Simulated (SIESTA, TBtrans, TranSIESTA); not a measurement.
# Transport through 7 atomic layers of Si(001) between NiSi2(001) leads (relaxed at zero bias, lead layers held)

Aim: how much does the transmission of 7 atomic layers of Si(001) between NiSi2(001) leads (relaxed at zero bias, lead layers held) hang on the level of theory, and what does each level cost? The current runs along the third cell vector; the first and last atoms are layers of the leads.

Calculated with SIESTA 5.4.2, TranSIESTA 5.4.2 and TBtrans 5.4.2; PBE, numerical atomic orbitals (DZP), PseudoDojo norm-conserving files converted to PSML; other levels are named step by step, in the first sound run; inputs show where later runs differ.

### 1. The structure

The cell holds 45 atoms: 12 Ni and 33 Si. Cell: a = 3.847 Å, b = 3.847 Å, c = 43.805 Å, α = 90.0°, β = 90.0°, γ = 90.0°. Regions: left electrode layer, 12 atoms (4 Ni and 8 Si); scattering region, 21 atoms (4 Ni and 17 Si); right electrode layer, 12 atoms (4 Ni and 8 Si). The structure's axis is c.

### 2. Relaxation with the leads held

Contact distances set the coupling to the leads, so they are relaxed before any transport step; the lead layers are held so that they stay copies of the electrode cell.

RELAX.fdf

```
SystemLabel RELAX
NumberOfAtoms 45
NumberOfSpecies 2
%block ChemicalSpeciesLabel
  1 28 Ni
  2 14 Si
%endblock ChemicalSpeciesLabel
LatticeConstant 1.0 Ang
%block LatticeVectors
  3.846661 0.000000 0.000000
  0.000000 3.846661 0.000000
  0.000000 0.000000 43.805500
%endblock LatticeVectors
AtomicCoordinatesFormat Ang
%block AtomicCoordinatesAndAtomicSpecies
  0.000000 0.000000 0.680000 1
  1.923330 0.000000 2.040000 2
  0.000000 1.923330 2.040000 2
  1.923330 1.923330 3.400000 1
  1.923330 0.000000 4.760000 2
  0.000000 1.923330 4.760000 2
  0.000000 0.000000 6.120000 1
  1.923330 0.000000 7.480000 2
  0.000000 1.923330 7.480000 2
  1.923330 1.923330 8.840000 1
  1.923330 0.000000 10.200000 2
  0.000000 1.923330 10.200000 2
  0.000000 0.000000 11.560000 1
  1.923330 0.000000 12.920000 2
  0.000000 1.923330 12.920000 2
  1.923330 1.923330 14.280000 1
  1.923330 0.000000 15.640000 2
  0.000000 1.923330 15.640000 2
  0.000000 0.000000 17.100000 2
  1.923330 0.000000 18.474250 2
  1.923330 1.923330 19.848500 2
  0.000000 1.923330 21.222750 2
  0.000000 0.000000 22.597000 2
  1.923330 0.000000 23.971250 2
  1.923330 1.923330 25.345500 2
  1.923330 0.000000 26.805500 2
  0.000000 1.923330 26.805500 2
  0.000000 0.000000 28.165500 1
  1.923330 0.000000 29.525500 2
  0.000000 1.923330 29.525500 2
  1.923330 1.923330 30.885500 1
  1.923330 0.000000 32.245500 2
  0.000000 1.923330 32.245500 2
  0.000000 0.000000 33.605500 1
  1.923330 0.000000 34.965500 2
  0.000000 1.923330 34.965500 2
  1.923330 1.923330 36.325500 1
  1.923330 0.000000 37.685500 2
  0.000000 1.923330 37.685500 2
  0.000000 0.000000 39.045500 1
  1.923330 0.000000 40.405500 2
  0.000000 1.923330 40.405500 2
  1.923330 1.923330 41.765500 1
  1.923330 0.000000 43.125500 2
  0.000000 1.923330 43.125500 2
%endblock AtomicCoordinatesAndAtomicSpecies
XC.Functional GGA
XC.Authors PBE
PAO.BasisSize DZP
PAO.EnergyShift 0.01 Ry
PAO.SplitNorm 0.15
Mesh.Cutoff 300 Ry
ElectronicTemperature 800 K
Spin non-polarized
MaxSCFIterations 70
SCF.MustConverge true
SCF.DM.Tolerance 0.0002
SCF.H.Tolerance 0.002 eV
SCF.Mixer.Method Pulay
SCF.Mixer.Weight 0.05
SCF.Mixer.History 10
WriteMullikenPop 1
%block kgrid.MonkhorstPack
  8 0 0 0.0
  0 8 0 0.0
  0 0 2 0.0
%endblock kgrid.MonkhorstPack
Diag.ParallelOverK true
MD.TypeOfRun Broyden
MD.Steps 40
MD.MaxForceTol 0.05 eV/Ang
MD.MaxDispl 0.15 Ang
Geometry.Must.Converge false
WriteForces true
WriteMDXmol true
%block Geometry.Constraints
  atom [1 -- 12]
  atom [34 -- 45]
%endblock Geometry.Constraints
```

The run is started by

```sh
$ OMP_NUM_THREADS=1 mpirun -n 8 siesta RELAX.fdf > relax.out
```

Log:

```text
[set-up: chosen lines alone; mixer, timer, moment and ruler lines and repeats of a warning are left out throughout]
                           *  WELCOME TO SIESTA  *
reinit: Reading from file RELAX.fdf
reinit: System Label: RELAX
Semicore shell(s) with  8 electrons included in the valence for Ni
%block PAO.Basis                 # Define Basis set
# WARNING: This information might be incomplete!
Ni                    5                    # Species label, number of l-shells
 n=3   0   1                         # n, l, Nzeta
   2.208
   1.000
 n=4   0   2                         # n, l, Nzeta
   6.167      4.453
   1.000      1.000
 n=3   1   1                         # n, l, Nzeta
   2.442
   1.000
 n=4   1   1                         # n, l, Nzeta
   6.167
   1.000
 n=3   2   2                         # n, l, Nzeta
   3.774      2.322
   1.000      1.000
Si                    2                    # Species label, number of l-shells
 n=3   0   2                         # n, l, Nzeta
   5.392      3.847
   1.000      1.000
 n=3   1   2 P   1                   # n, l, Nzeta, Polarization, NzetaPol
   6.844      4.952
   1.000      1.000
%endblock PAO.Basis
siesta: System type = bulk
initatomlists: Number of atoms, orbitals, and projectors:     45   657   810
redata: Spin configuration                          = none
redata: Mesh Cutoff                                 =   300.0000 Ry
redata: Max. number of SCF Iter                     =       70
Total number of electrons:   348.000000
siesta: k-grid: Number of k-points = 77
  [ 1 -- 12 ]
  [ 34 -- 45 ]
                        Begin Broyden opt. move =      0
Attempting to read DM from file... Failed...
InitMesh: MESH = 48 x 48 x 480 = 1105920
InitMesh: Mesh cutoff (required, used) =   300.000   331.839 Ry
[...]
iscf     Eharris(eV)        E_KS(eV)     FreeEng(eV)     dDmax    Ef(eV) dHmax(eV)
   scf:    1   -55963.893805   -57759.415255   -57759.650528  1.705309 -2.771074160.787957
   scf:    2    90295.051454   -11289.060420   -11289.421248  1.688327 -3.776734**********
   scf:    3   -55935.021935   -58347.440832   -58347.714466  1.822059 -3.372147 91.450083
   scf:    4   -58531.988827   -58496.329578   -58496.513610  0.225997 -3.232605 44.017066
   scf:    5   -58570.437715   -58560.612631   -58560.826475  0.104042 -3.473468 15.820831
   scf:    6   -58567.983081   -58569.471210   -58569.659362  0.071176 -3.680762 22.693564
   scf:    7   -58580.530273   -58576.025179   -58576.223028  0.016850 -3.715867 13.075220
   scf:    8   -58577.947355   -58577.135854   -58577.336749  0.004070 -3.722473 10.491553
   scf:    9   -58578.811629   -58579.256421   -58579.476116  0.015481 -3.749028  1.799476
   scf:   10   -58579.388709   -58579.378190   -58579.595364  0.012099 -3.747267  1.269090
   scf:   11   -58579.536106   -58579.462424   -58579.680238  0.014635 -3.749472  1.659122
   scf:   12   -58579.538853   -58579.557833   -58579.780178  0.012642 -3.756461  1.213555
[... 134 or more further cycles, with the geometry moves between them ...]
   scf:    2   770559.834214   217227.409301   217227.186569  7.529991 -8.567001**********
   scf:    3   -59509.507269   -58575.372739   -58575.587223  7.530443 -3.778659 17.055810
   scf:    4   -58567.292454   -58576.405643   -58576.624307  0.029328 -3.767750 16.472494
   scf:    5   -58579.948660   -58579.990002   -58580.206228  0.018790 -3.762222  1.947363
   scf:    6   -58580.090701   -58580.054609   -58580.271923  0.001900 -3.759626  0.895040
   scf:    7   -58580.073987   -58580.067183   -58580.284879  0.001256 -3.758743  0.381116
   scf:    8   -58580.061389   -58580.070212   -58580.288727  0.001495 -3.756952  0.399868
   scf:    9   -58580.072042   -58580.072859   -58580.290928  0.000426 -3.757330  0.088134
   scf:   10   -58580.072929   -58580.072979   -58580.291148  0.000201 -3.757030  0.010203
   scf:   11   -58580.072982   -58580.072982   -58580.291154  0.000043 -3.757006  0.004667
   scf:   12   -58580.072992   -58580.072987   -58580.291157  0.000054 -3.757057  0.005905
   scf:   13   -58580.072974   -58580.072981   -58580.291159  0.000042 -3.757088  0.001356
SCF Convergence by DM+H criterion
max |DM_out - DM_in|         :     0.0000422610
max |H_out - H_in|      (eV) :     0.0013557330
SCF cycle converged after 13 iterations
[...]
siesta: E_KS(eV) =           -58580.0730
[...]
Max    0.044207    constrained
[...]
outcoor: Relaxed atomic coordinates (Ang):
[...]
siesta: Final energy (eV):
siesta:  Band Struct. =   -9764.369956
siesta:       Kinetic =   27221.330373
siesta:       Hartree =   89203.762198
siesta:         Edftu =       0.000000
siesta:       Eso     =       0.000000
siesta:    Ext. field =       0.000000
siesta:         Exch. =   -7875.562063
siesta:         Corr. =    -544.579025
siesta:     Bulk bias =       0.000000
siesta:   Exch.-corr. =   -8420.141088
siesta:  Ion-electron = -206642.954852
siesta:       Ion-ion =   40057.930387
siesta:       Ekinion =       0.000000
siesta: D3 dispersion =       0.000000
siesta:         Total =  -58580.072981
siesta:         Fermi =      -3.757088
[...]
WARNING: BASIS_ENTHALPY and BASIS_HARRIS_ENTHALPY files are deprecated. They will be removed in future releases.
[...]
Job completed
Job completed
```

The job ended after 22 min (8 MPI ranks of AMD EPYC 7B13 (Zen 3), shared host; peak memory 3.1 GiB).

The steps of the relaxation:

| step | energy less that of the first step (eV) |
| --- | --- |
| 1 | 0.0000 |
| 2 | -0.1153 |
| 3 | -0.3319 |
| 4 | -0.3617 |
| 5 | -0.3761 |
| 6 | -0.3857 |
| 7 | -0.3864 |
| 8 | -0.3876 |

The atoms that moved most (Å):

| atom | dx | dy | dz | length |
| --- | --- | --- | --- | --- |
| Si26 | 0.000 | 0.000 | 0.178 | 0.178 |
| Si17 | 0.000 | 0.000 | -0.177 | 0.177 |
| Si20 | 0.000 | 0.000 | 0.087 | 0.087 |
| Si24 | 0.000 | 0.000 | -0.087 | 0.087 |
| Si19 | 0.000 | 0.000 | 0.069 | 0.069 |
| Si25 | 0.000 | 0.000 | -0.069 | 0.069 |
| Si29 | 0.000 | 0.000 | 0.062 | 0.062 |
| Si30 | 0.000 | 0.000 | 0.059 | 0.059 |

This step gave:

```
free energy                            : -58580.2912 eV
Fermi energy                           : -3.757 eV
orbitals                               : 657
largest force component on a free atom : 0.04421 eV/Å
geometry steps                         : 9
```

The path lists 8 of the run's 9 geometries; the energy of the last one is missing from the table. From the first geometry to the last the energy changes by -0.390 eV.

### 3. One principal layer of the lead

This step: PBE, numerical atomic orbitals (DZP), PseudoDojo norm-conserving files converted to PSML; periodic bulk run (SIESTA 5.4.2).

System of this step: principal layer of the lead. The cell holds 12 atoms: 4 Ni and 8 Si. Cell: a = 3.847 Å, b = 3.847 Å, c = 10.880 Å, α = 90.0°, β = 90.0°, γ = 90.0°. The structure's axis is c.

First the electrode alone: a periodic run of one principal layer, saved for the self-energies. Its Fermi level is the reference for all that follows.

ELEC.fdf

```
SystemLabel ELEC
NumberOfAtoms 12
NumberOfSpecies 2
%block ChemicalSpeciesLabel
  1 28 Ni
  2 14 Si
%endblock ChemicalSpeciesLabel
LatticeConstant 1.0 Ang
%block LatticeVectors
  3.846661 0.000000 0.000000
  0.000000 3.846661 0.000000
  0.000000 0.000000 10.880000
%endblock LatticeVectors
AtomicCoordinatesFormat Ang
%block AtomicCoordinatesAndAtomicSpecies
  0.000000 0.000000 0.680000 1
  1.923330 0.000000 2.040000 2
  0.000000 1.923330 2.040000 2
  1.923330 1.923330 3.400000 1
  1.923330 0.000000 4.760000 2
  0.000000 1.923330 4.760000 2
  0.000000 0.000000 6.120000 1
  1.923330 0.000000 7.480000 2
  0.000000 1.923330 7.480000 2
  1.923330 1.923330 8.840000 1
  1.923330 0.000000 10.200000 2
  0.000000 1.923330 10.200000 2
%endblock AtomicCoordinatesAndAtomicSpecies
XC.Functional GGA
XC.Authors PBE
PAO.BasisSize DZP
PAO.EnergyShift 0.01 Ry
PAO.SplitNorm 0.15
Mesh.Cutoff 300 Ry
ElectronicTemperature 300 K
Spin non-polarized
MaxSCFIterations 200
SCF.MustConverge true
SCF.DM.Tolerance 0.0001
SCF.H.Tolerance 0.001 eV
SCF.Mixer.Method Pulay
SCF.Mixer.Weight 0.05
SCF.Mixer.History 10
WriteMullikenPop 1
%block kgrid.MonkhorstPack
  8 0 0 0.0
  0 8 0 0.0
  0 0 10 0.0
%endblock kgrid.MonkhorstPack
Diag.ParallelOverK true
TS.HS.Save true
TS.DE.Save true
```

The run is started by

```sh
$ OMP_NUM_THREADS=1 mpirun -n 8 siesta ELEC.fdf > dzp.lead.out
```

Log:

```text
[set-up: chosen lines alone; mixer, timer, moment and ruler lines and repeats of a warning are left out throughout]
                           *  WELCOME TO SIESTA  *
reinit: Reading from file ELEC.fdf
reinit: System Label: ELEC
Semicore shell(s) with  8 electrons included in the valence for Ni
%block PAO.Basis                 # Define Basis set
# WARNING: This information might be incomplete!
Ni                    5                    # Species label, number of l-shells
 n=3   0   1                         # n, l, Nzeta
   2.208
   1.000
 n=4   0   2                         # n, l, Nzeta
   6.167      4.453
   1.000      1.000
 n=3   1   1                         # n, l, Nzeta
   2.442
   1.000
 n=4   1   1                         # n, l, Nzeta
   6.167
   1.000
 n=3   2   2                         # n, l, Nzeta
   3.774      2.322
   1.000      1.000
Si                    2                    # Species label, number of l-shells
 n=3   0   2                         # n, l, Nzeta
   5.392      3.847
   1.000      1.000
 n=3   1   2 P   1                   # n, l, Nzeta, Polarization, NzetaPol
   6.844      4.952
   1.000      1.000
%endblock PAO.Basis
siesta: System type = bulk
initatomlists: Number of atoms, orbitals, and projectors:     12   180   216
redata: Spin configuration                          = none
redata: Mesh Cutoff                                 =   300.0000 Ry
redata: Max. number of SCF Iter                     =      200
Total number of electrons:   104.000000
siesta: k-grid: Number of k-points = 360
Attempting to read DM from file... Failed...
InitMesh: MESH = 48 x 48 x 120 = 276480
InitMesh: Mesh cutoff (required, used) =   300.000   336.207 Ry
[...]
iscf     Eharris(eV)        E_KS(eV)     FreeEng(eV)     dDmax    Ef(eV) dHmax(eV)
   scf:    1   -18776.787969   -19062.404572   -19062.408568  1.594863 -2.193035 38.087228
   scf:    2   -19206.601952   -19144.824819   -19144.829995  0.200161 -2.546820 21.699972
   scf:    3   -19192.461924   -19181.988329   -19181.996581  0.188252 -3.580093  2.676220
   scf:    4   -19171.288802   -19179.155459   -19179.161689  0.094668 -3.903076  6.006114
   scf:    5   -19183.949341   -19182.151208   -19182.159273  0.053132 -3.775072  2.206729
   scf:    6   -19182.111905   -19182.498151   -19182.507040  0.020708 -3.658124  0.939340
   scf:    7   -19181.458549   -19182.270516   -19182.278720  0.018100 -3.761577  1.890359
   scf:    8   -19182.614906   -19182.573934   -19182.582478  0.012576 -3.691034  0.006246
   scf:    9   -19182.572880   -19182.573544   -19182.582098  0.000415 -3.688796  0.067383
   scf:   10   -19182.573804   -19182.573921   -19182.582462  0.000556 -3.691901  0.015030
mix: Pulay -- inversion failed, > SVD [rank/size] 5 / 9
   scf:   11   -19182.573931   -19182.573937   -19182.582481  0.000115 -3.691267  0.002399
   scf:   12   -19182.573938   -19182.573938   -19182.582481  0.000008 -3.691309  0.001253
   scf:   13   -19182.573938   -19182.573938   -19182.582481  0.000009 -3.691355  0.000034
SCF Convergence by DM+H criterion
max |DM_out - DM_in|         :     0.0000085112
max |H_out - H_in|      (eV) :     0.0000342431
SCF cycle converged after 13 iterations
[...]
siesta: E_KS(eV) =           -19182.5739
[...]
Max    0.000005    constrained
[...]
siesta: Final energy (eV):
siesta:  Band Struct. =   -3128.721403
siesta:       Kinetic =    8946.092925
siesta:       Hartree =    7854.725199
siesta:         Edftu =       0.000000
siesta:       Eso     =       0.000000
siesta:    Ext. field =       0.000000
siesta:         Exch. =   -2513.757834
siesta:         Corr. =    -165.697253
siesta:     Bulk bias =       0.000000
siesta:   Exch.-corr. =   -2679.455087
siesta:  Ion-electron =  -25000.935967
siesta:       Ion-ion =   -8303.001007
siesta:       Ekinion =       0.000000
siesta: D3 dispersion =       0.000000
siesta:         Total =  -19182.573938
siesta:         Fermi =      -3.691355
[...]
WARNING: BASIS_ENTHALPY and BASIS_HARRIS_ENTHALPY files are deprecated. They will be removed in future releases.
[...]
Mulliken Atomic Populations:
Atom #   charge [q] valence [e]  Species
     1     0.340385   17.659615  Ni
     2    -0.170193    4.170193  Si
     3    -0.170192    4.170192  Si
     4     0.340385   17.659615  Ni
     5    -0.170192    4.170192  Si
     6    -0.170193    4.170193  Si
     7     0.340385   17.659615  Ni
     8    -0.170193    4.170193  Si
     9    -0.170193    4.170193  Si
    10     0.340385   17.659615  Ni
    11    -0.170193    4.170193  Si
    12    -0.170193    4.170193  Si
--------------------
 Total    -0.000000
[...]
Job completed
Job completed
```

Wall time 27 s (8 MPI ranks); peak memory 1.7 GiB.

Numbers from this step:

```
free energy                                    : -19182.5825 eV
Fermi energy                                   : -3.691 eV
orbitals                                       : 180
largest coupling past the next principal layer : 0 eV
```

SIESTA lists orbital radii in bohr. The longest on the lead's atoms, 6.84 bohr, is 3.62 Å, so two such orbitals overlap up to 7.24 Å; the nearest atoms of layers two apart are 12.39 Å apart. The projectors of the pseudopotentials let the Hamiltonian reach a little farther than the overlap.

A principal layer may touch only the next one. The stored Hamiltonian has no element past the next layer.

[end of part 1 of 5]

[Logs are printed without paths, hosts, clocks, repeated set-up lines and the standing remarks that a program may print on its own settings, such as how far it seeks lower states.]

[Hosts, paths, dates, database ids (printed as entryN), source tags and the programs' standing remarks are cut or masked in the printed files.]

[The hand estimate by Mott's formula is printed only where it lies within 25 % of the full integral.]
